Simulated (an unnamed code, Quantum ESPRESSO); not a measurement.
Records of electronic-structure calculations.

```json
{"subject": "Mode couplings of AlPt in the L11 ordering in a second program", "lattice_ang": [[3.7001, 1.6546, 1.6546], [1.6546, 3.7001, 1.6546], [1.6546, 1.6546, 3.7001]], "atoms": [["Al", 0.0, 0.0, 0.0], ["Pt", 0.5, 0.5, 0.5]], "method": "DFT PBEsol, scalar-relativistic, plane waves, PAW (and 1 further level or step)", "program": "unnamed code and Quantum ESPRESSO 7.5", "settings_of_one_run": "cutoff 420 eV, 6×6×6 k-mesh, Gaussian occupations, smearing width 0.2 eV, 12×12×12 scattering mesh, electron occupations off, 2×2×2 q-mesh", "notes": "The structure was built from a prototype and need not be the compound’s stable phase. The resistivity is not converged: the component that moves most changes by 22 % between the two finest meshes at 300 K. No spin–orbit coupling, which matters for Pt. The structure is a hand-built model. In the run quoted no mode is imaginary at the wavevectors of the 2×2×2 mesh; wavevectors off that mesh are interpolated. Only scattering by harmonic phonons counts; impurities, grain boundaries and thermal expansion are left out. The structure was built by hand as an ordered model, and its stability against other phases was not tested.", "results": {"run": "PBEsol, q 2×2×2, k 6×6×6, scattering 12×12×12 (Gaussian smearing of 0.2 eV)", "coupling_constant_lambda": "0.218", "log_mean_phonon_energy_omega_log": "15.6 meV", "states_at_the_fermi_level": "0.262 states/eV/spin/cell", "resistivity_at_300_k_principal_values": "3.22, 6.46, 6.46 μΩ cm", "drude_plasma_energy": "6.96 eV", "resistivity_times_mean_free_path": "11.6 × 10⁻¹⁶ Ω m²", "hall_coefficient_at_300_k": "4.1 × 10⁻¹¹ m³/C", "change_between_its_two_finest_scattering_meshes": "λ 14 %, resistivity at 300 K 22 %", "time_of_that_run": "55 s", "coupling_lambda_by_gaussian_sums_at_0p2_ev_quantum_espresso_gbrv_cutoff_612_ev_q_2x2x2_k_8x8x8": "0.323", "coupling_lambda_by_gaussian_sums_at_0p2_ev_quantum_espresso_gbrv_cutoff_340_ev_q_2x2x2_k_8x8x8": "0.354"}}
```

Measured cost of this study's runs, whether or not they are used above (PBEsol, AlPt, 2 atoms), on shared hosts:

| program | run | k-mesh | cutoff | q-mesh | dense mesh | hardware | runs | wall time |
| --- | --- | --- | --- | --- | --- | --- | --- | --- |
| unnamed code | SCF | 9×9×9 | 420 eV | – | – | 4 threads of Arm Neoverse V1 | 1 | 0.95 s |
| unnamed code | cell relaxation | 9×9×9 | 420 eV | – | – | 4 threads of Arm Neoverse V1 | 1 | 5.3 s |
| unnamed code | cell relaxation | 12×12×12 | 420 eV | – | – | 4 threads of Arm Neoverse V1 | 2 | 3.2 to 7.1 s each |
| unnamed code | DFPT phonons and electron-phonon coupling | 6×6×6 | 420 eV | 2×2×2 | 12×12×12 | 4 threads of Arm Neoverse V1 | 1 | 55 s |

Each time is that of one step. Some steps read the files of earlier runs, which need not all be listed here.

[Logs are printed without paths, hosts, clocks, repeated set-up lines and the standing remarks that a program may print on its own settings, such as how far it seeks lower states.]

[Hosts, paths, dates, database ids (printed as entryN), source tags and the programs' standing remarks are cut or masked in the printed files.]
